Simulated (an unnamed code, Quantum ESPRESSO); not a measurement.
**AlN (001), rock salt: biaxial strain and the free axis**

A thin film takes the in-plane lattice of its substrate and is free along the normal. How do the free axis and the stress follow the misfit? The strained cell has c along the film normal; unstrained it is a = 2.8405 Å, b = 2.8405 Å, c = 4.0171 Å, α = 90.00°, β = 90.00°, γ = 90.00°, with 4 atoms. The symmetry of the cell is held, so distortions that would lower it, which this phase may prefer, aren't tested.

Calculated with Quantum ESPRESSO 7.5, LDA, GBRV 1.5 ultrasoft potentials, cutoff 680 eV, Fermi–Dirac smearing 0.02 eV, k-mesh 10×10×7, no spin polarisation, no spin-orbit coupling.

Relaxed positions at 0 %:

```
atom       x       y       z
  Al  0.0000  0.0000  0.0000
  Al  0.5000  0.5000  0.5000
   N  0.0000  0.0000  0.5000
   N  0.5000  0.5000  0.0000
```

| ε∥ (%) | a (Å) | c (Å) | ε⊥ (%) | σ (GPa, tension positive) |
| --- | --- | --- | --- | --- |
| −3 | 2.7553 | 4.1116 | 2.352 | −19.28 |
| −2 | 2.7837 | 4.0784 | 1.524 | −12.06 |
| −1 | 2.8121 | 4.0469 | 0.742 | −5.66 |
| 0 | 2.8405 | 4.0171 | 0.000 | −0.01 |
| 1 | 2.8689 | 3.9891 | −0.699 | 4.98 |
| 3 | 2.9257 | 3.9372 | −1.989 | 13.17 |

**Question.** A film of this kind shows the reflection with d = c/4 at 2θ = 102.083° (Cu Kα1, λ = 1.5406 Å). What are its in-plane strain and stress?

Least squares with y = y0 + y1 ε + y2 ε² (ε in %) gives ε⊥ = 0.000 + (−0.7229) ε + (0.0201) ε² and σ = 0.01 + (5.392) ε + (−0.339) ε² GPa. The linear terms put the ratio of free to applied strain at −0.723 and the biaxial modulus at 539 GPa.

Bragg's law gives c = 4λ/(2 sin θ) = 3.9624 Å, so ε⊥ = −1.361 %. Solving the quadratic for the root near zero gives ε∥ = 1.99 % and σ = 9.42 GPa. The run was made at +2 % and its stress is 9.35 GPa.

For a cubic crystal strained in (001), ε⊥/ε∥ = −R with R = 2C12/C11, the modulus is C11 + C12 − 2C12²/C11 = C11(1 + R/2 − R²/2), so C11 = 490 GPa and C12 = 177 GPa.

The negative ε² term means that the crystal stiffens in compression and softens in tension.

The same fit over all rows at other levels or in other programs gives the strain ratio = −0.712 with PBEsol (Quantum ESPRESSO, PseudoDojo), −0.743 with PBEsol (Quantum ESPRESSO, GBRV) and −0.745 with PBEsol (unnamed code).

Measured cost of this study's runs, whether or not they are used above (AlN), on shared hosts:

| program | run | level | atoms | k-mesh | cutoff | hardware | runs | wall time |
| --- | --- | --- | --- | --- | --- | --- | --- | --- |
| unnamed code | cell relaxation | PBEsol | 2 | 12×12×12 | 600 eV | 8 threads of Arm Neoverse N1 | 1 | 2 s |
| unnamed code | cell relaxation and bands | PBEsol | 4 | 10×10×7 | 600 eV | 8 threads of Arm Neoverse N1 | 7 | 3.1 to 5.1 s each |

[Logs are printed without paths, hosts, clocks, repeated set-up lines and the standing remarks that a program may print on its own settings, such as how far it seeks lower states.]
